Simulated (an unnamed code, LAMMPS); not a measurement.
# What went wrong? water on NaF(100) at 300 K (148 atoms)

Program: the unnamed code. The cell: 32 Na, 32 F, 28 O and 56 H.

Contents of input.yaml:

```yaml
crystal:
  lattice:
    - [9.26, 0.0, 0.0]
    - [0.0, 9.26, 0.0]
    - [0.0, 0.0, 19.3427]
  atoms:
    - { symbol: Na, position: [0.0, 0.0, 0.0] }
    - { symbol: F, position: [0.25, 0.0, 0.0] }
    - { symbol: Na, position: [0.0, 0.25, 0.11968] }
    - { symbol: F, position: [0.25, 0.25, 0.11968] }
    - { symbol: Na, position: [0.25, 0.0, 0.11968] }
    - { symbol: F, position: [0.0, 0.0, 0.11968] }
    - { symbol: Na, position: [0.25, 0.25, 0.0] }
    - { symbol: F, position: [0.0, 0.25, 0.0] }
    - { symbol: Na, position: [0.0, 0.0, 0.23937] }
    - { symbol: F, position: [0.25, 0.0, 0.23937] }
    - { symbol: Na, position: [0.0, 0.25, 0.35905] }
    - { symbol: F, position: [0.25, 0.25, 0.35905] }
    - { symbol: Na, position: [0.25, 0.0, 0.35905] }
    - { symbol: F, position: [0.0, 0.0, 0.35905] }
    - { symbol: Na, position: [0.25, 0.25, 0.23937] }
    - { symbol: F, position: [0.0, 0.25, 0.23937] }
    - { symbol: Na, position: [0.0, 0.5, 0.0] }
    - { symbol: F, position: [0.25, 0.5, 0.0] }
    [... 124 atom lines left out ...]
    - { symbol: O, position: [0.02714, 0.86013, 0.77053] }
    - { symbol: H, position: [0.11804, 0.85322, 0.79824] }
    - { symbol: H, position: [0.04622, 0.8272, 0.72215] }
    - { symbol: O, position: [0.33681, 0.63235, 0.82748] }
    - { symbol: H, position: [0.29972, 0.73376, 0.82825] }
    - { symbol: H, position: [0.41028, 0.61965, 0.86488] }
kpoints:
  mp_grid: { grid: [1, 1, 1] }
hamiltonian:
  xc: pbe
  dispersion: d4
scf:
  occupations: { method: fixed }
  convergence: { dr2_threshold: -1.0e-06 }
  max_iter: 50
output:
  forces: true
```

The run is started by

```
$ dft run input.yaml --threads 4 --pin off --max-ram 8192MiB --backend cpu --events-out ev --progress --plain --runs-dir out
```

Log:

```text
Error: invalid value for `scf.convergence.dr2_threshold`: must be finite and > 0; got -0.000001 eV
```

Elapsed: 0.02 s, on 4 threads of Arm Neoverse V2, shared host; peak memory 0.031 GiB.

What is at fault here, and what would mend it?

A threshold that can't be met: scf.convergence.dr2_threshold = -1e-06.

The fix is to take out scf.convergence.dr2_threshold.

The program refused it before any cycle.

[Logs are printed without paths, hosts, clocks, repeated set-up lines and the standing remarks that a program may print on its own settings, such as how far it seeks lower states.]

[Hosts, paths, dates, database ids (printed as entryN), source tags and the programs' standing remarks are cut or masked in the printed files.]
